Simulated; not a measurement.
Entries from a set of simulations; values are calculated unless marked as measured.

```xyz
3
Lattice="3.207 0.000 0.000 -1.604 2.778 0.000 0.000 0.000 29.700" Properties=species:S:1:pos:R:3 subject="WSeS (2H monolayer (Janus)): band gap by G0W0 on HSE06" method="G0W0 on HSE06, plane waves, PAW; PAW set soft_1 (and 1 further level or step)" program="unnamed code" settings_of_one_run="cutoff 420 eV, 6×6×1 k-mesh, PAW set soft 1, empty bands 238, screening cutoff 54 eV, screening contour deformation, QP bands (v2, c2)" cost="2 runs, 1.9 min in all on 8 threads of AMD EPYC 9B14 (Zen 4), shared host (the runs of this entry)" notes="In doubt: masses and optical values from hybrid runs of this build are listed as unsure (in some of the runs), which bears on the screening that GW takes from such a start. Values taken over the cell’s volume include its vacuum. The structure was relaxed with PBEsol. Limits: coarse mesh for a sheet; no spin-orbit coupling. Bands and cutoff are finite, so the gap is not at the basis limit. The miss can reach some tenths of an eV and take either sign; the mesh is an error of its own. The mesh in the plane is coarse for a sheet; gap and any exciton binding can still move on denser ones." hse06_gap="2.34 eV, direct" g0w0_gap_on_the_mesh="2.80 eV, from k = (0.333, 0.333, 0.000) to k = (0.167, 0.167, 0.000)" gw_settings="6×6×1 mesh, 238 empty bands, screening to 54 eV, PAW set soft_1 files" known_limits="not at the basis limit; coarse mesh for a sheet; no spin-orbit coupling"
W     0.000    1.852   14.937
S     1.604    0.926   16.470
Se    1.604    0.926   13.230
```

[Paths, hosts, dates, memory and timing lines, banners, echoed tables and standing remarks are left out of the program output.]

[Logs are printed without paths, hosts, clocks, repeated set-up lines and the standing remarks that a program may print on its own settings, such as how far it seeks lower states.]

[Runs of the session that timed out or met a known fault of the program may be left out.]

[Cells called generated may have been cut or substituted from an entry of the Crystallography Open Database or the Materials Project.]

[Hosts, paths, dates, database ids (printed as entryN), source tags and the programs' standing remarks are cut or masked in the printed files.]
